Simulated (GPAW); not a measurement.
# Work function of 2H-WSSe monolayer at several levels

How far do functional and basis move the work function of 2H-WSSe monolayer? Where a layer proves gapped, the work function hangs on where the smearing puts the Fermi level, and the band edges take its place.

Main program and level: GPAW 26.7.0; GPAW, PAW setups; layer in a repeated cell with vacuum, relaxation of atoms and in-plane cell, in the first sound run; inputs show where later runs differ.

## (1) Starting point

The cell holds 3 atoms: 1 Se, 1 W and 1 S. Cell: a = 3.250 Å, b = 3.250 Å, c = 19.605 Å, α = 90.0°, β = 90.0°, γ = 120.0°. Vacuum lies along c.

As a file:

```cif
data_structure
_symmetry_space_group_name_H-M 'P 1'
_symmetry_Int_Tables_number 1
_cell_length_a 3.2500
_cell_length_b 3.2500
_cell_length_c 19.6048
_cell_angle_alpha 90.000
_cell_angle_beta 90.000
_cell_angle_gamma 120.000
_cell_volume 179.33
loop_
_atom_site_label
_atom_site_type_symbol
_atom_site_fract_x
_atom_site_fract_y
_atom_site_fract_z
_atom_site_occupancy
Se1 Se 0.33333 0.66667 0.40806 1
W2 W 0.00000 0.00000 0.50553 1
S3 S 0.33333 0.66667 0.59194 1
```

## (2) Relaxation

Forces are removed first; all later runs use this geometry.

File run.py:

```python
import json
import numpy as np
from ase import Atoms
from ase.filters import FrechetCellFilter
from ase.optimize import BFGS
from gpaw import GPAW, PW

slab = Atoms(
    ['Se', 'W', 'S'],
    positions=[
        [-0.00000, 1.87639, 8.00000],
        [0.00000, 0.00000, 9.91072],
        [-0.00000, 1.87639, 11.60481]],
    cell=[[3.25, 0.0, 0.0], [-1.625, 2.81458, 0.0], [0.0, 0.0, 19.6048]],
    pbc=[True, True, True])

slab.calc = GPAW(mode=PW(600), xc='PBE', kpts={'size': (12, 12, 1), 'gamma': True},
                 occupations={'name': 'fermi-dirac', 'width': 0.05}, nbands='160%',
                 convergence={'density': 1e-05}, maxiter=200,
                 symmetry={'tolerance': 1e-3}, txt='slab.txt')
result = {}
# The in-plane cell is free; stress needs a cell that repeats along all three vectors
path = []
opt = BFGS(FrechetCellFilter(slab, mask=[1, 1, 0, 0, 0, 1]), maxstep=0.2)
opt.attach(lambda: path.append((slab.get_potential_energy(), slab.positions.tolist(), slab.get_forces().tolist())))
result['relaxed'] = bool(opt.run(fmax=0.02, steps=45))
result['path'] = path
result['cell'] = slab.cell.tolist()
print('in-plane lattice', slab.cell.cellpar().round(4)[[0, 1, 5]])
energy = slab.get_potential_energy()
fermi = slab.calc.get_fermi_level()
v = slab.calc.get_electrostatic_potential().mean((0, 1)) - fermi
n = slab.calc.get_pseudo_density().mean((0, 1))
L = slab.cell[2, 2]
z = np.arange(len(v)) * L / len(v)
low, high = slab.positions[:, 2].min(), slab.positions[:, 2].max()
below, above = np.interp([low - 5.8, high + 5.8], z, v)
slopes = [np.interp(x, z, np.gradient(v, z)) for x in (low - 5.8, high + 5.8)]
eps = np.array([[slab.calc.get_eigenvalues(k, s) for k in range(len(slab.calc.get_ibz_k_points()))]
                for s in range(slab.calc.get_number_of_spins())]) - fermi
top, bottom = eps[eps < 0].max(), eps[eps > 0].min()
dipole = slab.get_dipole_moment()[2]
print(f'energy {energy:.4f} eV, Fermi level {fermi:.4f} eV, dipole {dipole:.5f} e A')
print(f'potential 5.8 A off the faces, from the Fermi level: lower {below:.4f} eV, upper {above:.4f} eV')
print(f'slope of the potential there: lower {slopes[0]:.5f}, upper {slopes[1]:.5f} eV/A')
print(f'nearest levels on the mesh: {top:.4f} and {bottom:.4f} eV')
print('magnetic moment', round(slab.get_magnetic_moment(), 3))
result.update(energy=energy, fermi=fermi, dipole=dipole, below=below, above=above, slopes=slopes, edges=[top, bottom],
              z=z.tolist(), v=v.tolist(), n=n.tolist(), positions=slab.positions.tolist(),
              forces=slab.get_forces(apply_constraint=False).tolist(), moments=slab.get_magnetic_moments().tolist())
json.dump(result, open('result.json', 'w'))
```

Started as:

```
$ OMP_NUM_THREADS=1 OPENBLAS_NUM_THREADS=1 python run.py
```

What it wrote:

```text
Step          Energy          fmax
BFGS:    0      -20.745662        2.594450
BFGS:    1      -20.929683        2.132756
BFGS:    2      -21.172048        0.857055
BFGS:    3      -21.204381        0.331547
BFGS:    4      -21.210010        0.321150
BFGS:    5      -21.225513        0.108987
BFGS:    6      -21.226471        0.036319
BFGS:    7      -21.226553        0.003217
in-plane lattice [  3.2516   3.2516 120.    ]
energy -21.2266 eV, Fermi level -0.2209 eV, dipole -0.05067 e A
potential 5.8 A off the faces, from the Fermi level: lower 4.4524 eV, upper 4.6957 eV
slope of the potential there: lower -0.05118, upper -0.05116 eV/A
nearest levels on the mesh: -0.8524 and 0.8453 eV
magnetic moment 0.0
```

The job ended after 9.8 min (1 thread of Arm Neoverse N1, shared host; peak memory 0.35 GiB).

This step gave:

```yaml
dipole_along_the_normal: -0.05067 e·Å
levels_nearest_the_fermi_level_on_the_mesh: -0.8524, 0.8453 eV from the Fermi level
```

The electrostatic potential energy of an electron (without an applied field's), less the Fermi level, planar mean by z:

| z (Å) | electrostatic potential energy of an electron (without an applied field's), less the Fermi level, planar mean (eV) |
| --- | --- |
| 0.0 | 4.57 |
| 0.5 | 4.55 |
| 1.0 | 4.52 |
| 1.5 | 4.50 |
| 2.0 | 4.47 |
| 2.5 | 4.45 |
| 3.0 | 4.42 |
| 3.5 | 4.40 |
| 4.0 | 4.37 |
| 4.5 | 4.34 |
| 5.0 | 4.31 |
| 5.5 | 4.27 |
| 6.0 | 4.19 |
| 6.5 | 3.89 |
| 7.0 | 2.63 |
| 7.5 | -2.82 |
| 8.0 | -18.6 |
| 8.5 | -14.7 |
| 9.0 | -6.10 |
| 9.5 | -15.5 |
| 10.0 | -22.5 |
| 10.5 | -10.2 |
| 11.0 | -9.44 |
| 11.5 | -17.9 |
| 12.0 | -3.00 |
| 12.5 | 3.21 |
| 13.0 | 4.55 |
| 13.5 | 4.81 |
| 14.0 | 4.84 |
| 14.5 | 4.83 |
| 15.0 | 4.81 |
| 15.5 | 4.78 |
| 16.0 | 4.76 |
| 16.5 | 4.73 |
| 17.0 | 4.71 |
| 17.5 | 4.68 |
| 18.0 | 4.66 |
| 18.5 | 4.63 |
| 19.0 | 4.61 |
| 19.5 | 4.58 |

The pseudo valence density, planar mean by z:

| z (Å) | pseudo valence density, planar mean (e/Å³) |
| --- | --- |
| 0.00 | 0 |
| 0.53 | 0 |
| 1.05 | 0 |
| 1.58 | 0 |
| 2.10 | 0 |
| 2.63 | 0 |
| 3.15 | 1.7e-6 |
| 3.68 | 3.4e-6 |
| 4.20 | 2.0e-5 |
| 4.73 | 8.6e-5 |
| 5.25 | 4.1e-4 |
| 5.78 | 0.00195 |
| 6.30 | 0.00961 |
| 6.83 | 0.0477 |
| 7.35 | 0.204 |
| 7.88 | 0.380 |
| 8.40 | 0.378 |
| 8.93 | 0.447 |
| 9.45 | 0.734 |
| 9.98 | 1.41 |
| 10.50 | 0.577 |
| 11.03 | 0.510 |
| 11.55 | 0.381 |
| 12.08 | 0.275 |
| 12.60 | 0.0684 |
| 13.13 | 0.0129 |
| 13.65 | 0.00246 |
| 14.18 | 4.9e-4 |
| 14.70 | 1.0e-4 |
| 15.23 | 2.3e-5 |
| 15.75 | 5.4e-6 |
| 16.28 | 0 |
| 16.80 | 0 |
| 17.33 | 0 |
| 17.85 | 0 |
| 18.38 | 0 |
| 18.90 | 0 |
| 19.43 | 0 |

The relaxation lowered the energy of the cell by 0.481 eV (energies extrapolated to zero smearing; the optimiser's log prints free energies). The largest force left on a free atom is 0.0032 eV/Å.

## (3) The slab's potential

With the geometry fixed, the planar mean of the potential gives the vacuum level on each side.

This step: GPAW, PAW setups; slab in vacuum (GPAW 26.7.0).

The cell differs from the one that the last finished run ended in (c 19.605 → 19.252 Å).

Changes to run.py since step 2:

```diff
@@ -3,4 +3,2 @@
 from ase import Atoms
-from ase.filters import FrechetCellFilter
-from ase.optimize import BFGS
 from gpaw import GPAW, PW
@@ -10,21 +8,14 @@
     positions=[
-        [-0.00000, 1.87639, 8.00000],
-        [0.00000, 0.00000, 9.91072],
-        [-0.00000, 1.87639, 11.60481]],
-    cell=[[3.25, 0.0, 0.0], [-1.625, 2.81458, 0.0], [0.0, 0.0, 19.6048]],
-    pbc=[True, True, True])
+        [-0.00000, 1.87729, 8.00000],
+        [0.00000, 0.00000, 9.71354],
+        [-0.00000, 1.87729, 11.25149]],
+    cell=[[3.25156, 0.0, 0.0], [-1.62578, 2.81593, 0.0], [0.0, 0.0, 19.2515]],
+    pbc=[True, True, False])
 
-slab.calc = GPAW(mode=PW(600), xc='PBE', kpts={'size': (12, 12, 1), 'gamma': True},
+slab.calc = GPAW(mode=PW(400), xc='PBE', kpts={'size': (12, 12, 1), 'gamma': True},
                  occupations={'name': 'fermi-dirac', 'width': 0.05}, nbands='160%',
                  convergence={'density': 1e-05}, maxiter=200,
+                 poissonsolver={'dipolelayer': 'xy'},
                  symmetry={'tolerance': 1e-3}, txt='slab.txt')
 result = {}
-# The in-plane cell is free; stress needs a cell that repeats along all three vectors
-path = []
-opt = BFGS(FrechetCellFilter(slab, mask=[1, 1, 0, 0, 0, 1]), maxstep=0.2)
-opt.attach(lambda: path.append((slab.get_potential_energy(), slab.positions.tolist(), slab.get_forces().tolist())))
-result['relaxed'] = bool(opt.run(fmax=0.02, steps=45))
-result['path'] = path
-result['cell'] = slab.cell.tolist()
-print('in-plane lattice', slab.cell.cellpar().round(4)[[0, 1, 5]])
 energy = slab.get_potential_energy()
```

What it wrote:

```text
energy -21.1926 eV, Fermi level -0.1438 eV, dipole -0.03687 e A
potential 5.8 A off the faces, from the Fermi level: lower 4.2129 eV, upper 4.9438 eV
slope of the potential there: lower -0.00001, upper 0.00004 eV/A
nearest levels on the mesh: -0.8537 and 0.8447 eV
magnetic moment 0.0
```

Wall time 43 s (1 thread); peak memory 0.19 GiB.

This step gave:

| Item | Value |
| --- | --- |
| dipole along the normal | -0.03687 e·Å |
| levels nearest the Fermi level on the mesh | -0.8537, 0.8447 eV from the Fermi level |
| upper work function | 4.944 eV |
| lower work function | 4.213 eV |
| upper ionisation energy | 5.798 eV |

Electrostatic potential energy of an electron (without an applied field's), less the Fermi level, planar mean against z:

z (Å), electrostatic potential energy of an electron (without an applied field's), less the Fermi level, planar mean (eV) and a bar from the least value:
```
      0.0        4.6 ##############################
      0.5        4.2 #############################
      1.0        4.2 #############################
      1.5        4.2 #############################
      2.0        4.2 #############################
      2.5        4.2 #############################
      3.0        4.2 #############################
      3.5        4.2 #############################
      4.0        4.2 #############################
      4.5        4.2 #############################
      5.0        4.2 #############################
      5.5        4.2 #############################
      6.0        4.1 #############################
      6.5        3.6 ############################
      7.0        1.4 ##########################
      7.5       -7.4 ################
      8.0      -21.9 
      8.5       -9.4 ##############
      9.0       -7.8 ################
      9.5      -20.5 ##
     10.0      -18.7 ####
     10.5       -7.5 ################
     11.0      -14.1 #########
     11.5      -12.8 ##########
     12.0        0.3 #########################
     12.5        4.0 #############################
     13.0        4.7 ##############################
     13.5        4.9 ##############################
     14.0        4.9 ##############################
     14.5        4.9 ##############################
     15.0        4.9 ##############################
     15.5        4.9 ##############################
     16.0        4.9 ##############################
     16.5        4.9 ##############################
     17.0        4.9 ##############################
     17.5        4.9 ##############################
     18.0        4.9 ##############################
     18.5        4.9 ##############################
     19.0        4.8 ##############################
```

Pseudo valence density, planar mean against z:

z (Å), pseudo valence density, planar mean (e/Å³) and a bar from the least value:
```
     0.00       0.00 
     0.43       0.00 
     1.07       0.00 
     1.50       0.00 
     2.14       0.00 
     2.57       0.00 
     2.99       0.00 
     3.64       0.00 
     4.06       0.00 
     4.71       0.00 
     5.13       0.00 
     5.56       0.00 
     6.20       0.01 
     6.63       0.05 #
     7.27       0.26 ######
     7.70       0.38 ########
     8.13       0.29 ######
     8.77       0.44 ##########
     9.20       0.63 ##############
     9.84       1.36 ##############################
    10.27       0.62 ##############
    10.91       0.51 ###########
    11.34       0.38 ########
    11.76       0.34 ########
    12.41       0.07 ##
    12.83       0.02 
    13.48       0.00 
    13.90       0.00 
    14.33       0.00 
    14.97       0.00 
    15.40       0.00 
    16.04       0.00 
    16.47       0.00 
    16.90       0.00 
    17.54       0.00 
    17.97       0.00 
    18.61       0.00 
    19.04       0.00
```

The layer is gapped, so the Fermi level lies somewhere inside the gap, set by smearing and numerics, and these work functions are no property of the material; the band edges below the vacuum level are. The potential is flat to 3.9e-5 eV/Å where it is read, so the vacuum is wide enough.

## (4) Self-consistent run: xc = "RPBE"

The same geometry under RPBE, to see how far the functional moves the levels against the vacuum.

Changes to run.py since step 3:

```diff
@@ -14,3 +14,3 @@
 
-slab.calc = GPAW(mode=PW(400), xc='PBE', kpts={'size': (12, 12, 1), 'gamma': True},
+slab.calc = GPAW(mode=PW(400), xc='RPBE', kpts={'size': (12, 12, 1), 'gamma': True},
                  occupations={'name': 'fermi-dirac', 'width': 0.05}, nbands='160%',
```

What it wrote:

```text
energy -19.9984 eV, Fermi level -0.0432 eV, dipole -0.03759 e A
potential 5.8 A off the faces, from the Fermi level: lower 4.1035 eV, upper 4.8486 eV
slope of the potential there: lower -0.00001, upper 0.00004 eV/A
nearest levels on the mesh: -0.8535 and 0.8455 eV
magnetic moment 0.0
```

The job ended after 43 s (1 thread; peak memory 0.19 GiB).

This step gave:

* dipole along the normal: -0.03759 e·Å
* levels nearest the Fermi level on the mesh: -0.8535, 0.8455 eV from the Fermi level
* upper work function: 4.849 eV
* lower work function: 4.103 eV
* upper ionisation energy: 5.702 eV

Electrostatic potential energy of an electron (without an applied field's), less the Fermi level, planar mean against z:

z (Å), electrostatic potential energy of an electron (without an applied field's), less the Fermi level, planar mean (eV) and a bar from the least value:
```
      0.0        4.5 ##############################
      0.5        4.1 #############################
      1.0        4.1 #############################
      1.5        4.1 #############################
      2.0        4.1 #############################
      2.5        4.1 #############################
      3.0        4.1 #############################
      3.5        4.1 #############################
      4.0        4.1 #############################
      4.5        4.1 #############################
      5.0        4.1 #############################
      5.5        4.1 #############################
      6.0        4.0 #############################
      6.5        3.5 ############################
      7.0        1.3 ##########################
      7.5       -7.5 ################
      8.0      -22.0 
      8.5       -9.5 ##############
      9.0       -7.9 ################
      9.5      -20.6 ##
     10.0      -18.8 ####
     10.5       -7.6 ################
     11.0      -14.2 #########
     11.5      -12.9 ##########
     12.0        0.2 #########################
     12.5        3.9 #############################
     13.0        4.6 ##############################
     13.5        4.8 ##############################
     14.0        4.8 ##############################
     14.5        4.8 ##############################
     15.0        4.8 ##############################
     15.5        4.8 ##############################
     16.0        4.8 ##############################
     16.5        4.8 ##############################
     17.0        4.8 ##############################
     17.5        4.8 ##############################
     18.0        4.8 ##############################
     18.5        4.8 ##############################
     19.0        4.7 ##############################
```

Table of pseudo valence density, planar mean by z:

| z (Å) | pseudo valence density, planar mean (e/Å³) |
| --- | --- |
| 0.00 | 0 |
| 0.43 | 0 |
| 1.07 | 0 |
| 1.50 | 0 |
| 2.14 | 0 |
| 2.57 | 0 |
| 2.99 | 2.5e-6 |
| 3.64 | 6.0e-6 |
| 4.06 | 2.3e-5 |
| 4.71 | 1.6e-4 |
| 5.13 | 5.4e-4 |
| 5.56 | 0.00185 |
| 6.20 | 0.0124 |
| 6.63 | 0.0459 |
| 7.27 | 0.259 |
| 7.70 | 0.377 |
| 8.13 | 0.293 |
| 8.77 | 0.445 |
| 9.20 | 0.631 |
| 9.84 | 1.36 |
| 10.27 | 0.619 |
| 10.91 | 0.506 |
| 11.34 | 0.378 |
| 11.76 | 0.341 |
| 12.41 | 0.0708 |
| 12.83 | 0.0180 |
| 13.48 | 0.00241 |
| 13.90 | 6.7e-4 |
| 14.33 | 1.9e-4 |
| 14.97 | 2.8e-5 |
| 15.40 | 7.7e-6 |
| 16.04 | 2.2e-6 |
| 16.47 | 0 |
| 16.90 | 0 |
| 17.54 | 0 |
| 17.97 | 0 |
| 18.61 | 0 |
| 19.04 | 0 |

Force by atom:

| atom | x (eV/Å) | y (eV/Å) | z (eV/Å) | size |
| --- | --- | --- | --- | --- |
| Se1 | 0.000 | 0.000 | -0.207 | 0.207 |
| W2 | 0.000 | 0.000 | -0.013 | 0.013 |
| S3 | 0.000 | 0.000 | 0.220 | 0.220 |

The highest filled level lies 0.854 eV under the Fermi level, so the ionisation energy from the upper face is 4.849 + 0.854 = 5.702 eV, against 5.798 eV in the base run.

## (5) Self-consistent run: xc = "revPBE"

The same geometry under revPBE, to see how far the functional moves the levels against the vacuum.

Changes to run.py since step 4:

```diff
@@ -14,3 +14,3 @@
 
-slab.calc = GPAW(mode=PW(400), xc='RPBE', kpts={'size': (12, 12, 1), 'gamma': True},
+slab.calc = GPAW(mode=PW(400), xc='revPBE', kpts={'size': (12, 12, 1), 'gamma': True},
                  occupations={'name': 'fermi-dirac', 'width': 0.05}, nbands='160%',
```

What it wrote:

```text
energy -20.1778 eV, Fermi level -0.0497 eV, dipole -0.03730 e A
potential 5.8 A off the faces, from the Fermi level: lower 4.1044 eV, upper 4.8438 eV
slope of the potential there: lower -0.00001, upper 0.00004 eV/A
nearest levels on the mesh: -0.8549 and 0.8440 eV
magnetic moment 0.0
```

Elapsed: 43 s, on 1 thread; peak memory 0.19 GiB.

This step gave:

- dipole along the normal: -0.03730 e·Å
- levels nearest the Fermi level on the mesh: -0.8549, 0.8440 eV from the Fermi level
- upper work function: 4.844 eV
- lower work function: 4.104 eV
- upper ionisation energy: 5.699 eV

The highest filled level lies 0.855 eV under the Fermi level, so the ionisation energy from the upper face is 4.844 + 0.855 = 5.699 eV, against 5.798 eV in the base run.

## (6) Self-consistent run: xc = "vdW-DF2"

The same geometry under vdW-DF2, to see how far the functional moves the levels against the vacuum (the van der Waals functionals take revPBE setups).

Changes to run.py since step 5:

```diff
@@ -14,3 +14,3 @@
 
-slab.calc = GPAW(mode=PW(400), xc='revPBE', kpts={'size': (12, 12, 1), 'gamma': True},
+slab.calc = GPAW(mode=PW(400), xc='vdW-DF2', kpts={'size': (12, 12, 1), 'gamma': True},
                  occupations={'name': 'fermi-dirac', 'width': 0.05}, nbands='160%',
```

What it wrote:

```text
energy -262.9723 eV, Fermi level -0.3921 eV, dipole -0.03846 e A
potential 5.8 A off the faces, from the Fermi level: lower 4.5817 eV, upper 5.3441 eV
slope of the potential there: lower -0.00012, upper 0.00010 eV/A
nearest levels on the mesh: -0.8631 and 0.8583 eV
magnetic moment 0.0
```

It took 57 s on 1 thread; peak memory 0.29 GiB.

Numbers from this step:

- dipole along the normal: -0.03846 e·Å
- levels nearest the Fermi level on the mesh: -0.8631, 0.8583 eV from the Fermi level
- upper work function: 5.344 eV
- lower work function: 4.582 eV
- upper ionisation energy: 6.207 eV

Table of electrostatic potential energy of an electron (without an applied field's), less the Fermi level, planar mean by z:

| z (Å) | electrostatic potential energy of an electron (without an applied field's), less the Fermi level, planar mean (eV) |
| --- | --- |
| 0 | 4.96 |
| 1 | 4.58 |
| 2 | 4.58 |
| 3 | 4.58 |
| 4 | 4.58 |
| 5 | 4.57 |
| 6 | 4.40 |
| 7 | 1.54 |
| 8 | -21.9 |
| 9 | -8.06 |
| 10 | -18.9 |
| 11 | -14.1 |
| 12 | 0.503 |
| 13 | 5.10 |
| 14 | 5.33 |
| 15 | 5.34 |
| 16 | 5.34 |
| 17 | 5.34 |
| 18 | 5.34 |
| 19 | 5.22 |

The highest filled level lies 0.863 eV under the Fermi level, so the ionisation energy from the upper face is 5.344 + 0.863 = 6.207 eV, against 5.798 eV in the base run.

(Continued in part 2 of 2.)

[Logs are printed without paths, hosts, clocks, repeated set-up lines and the standing remarks that a program may print on its own settings, such as how far it seeks lower states.]

[Hosts, paths, dates, database ids (printed as entryN), source tags and the programs' standing remarks are cut or masked in the printed files.]
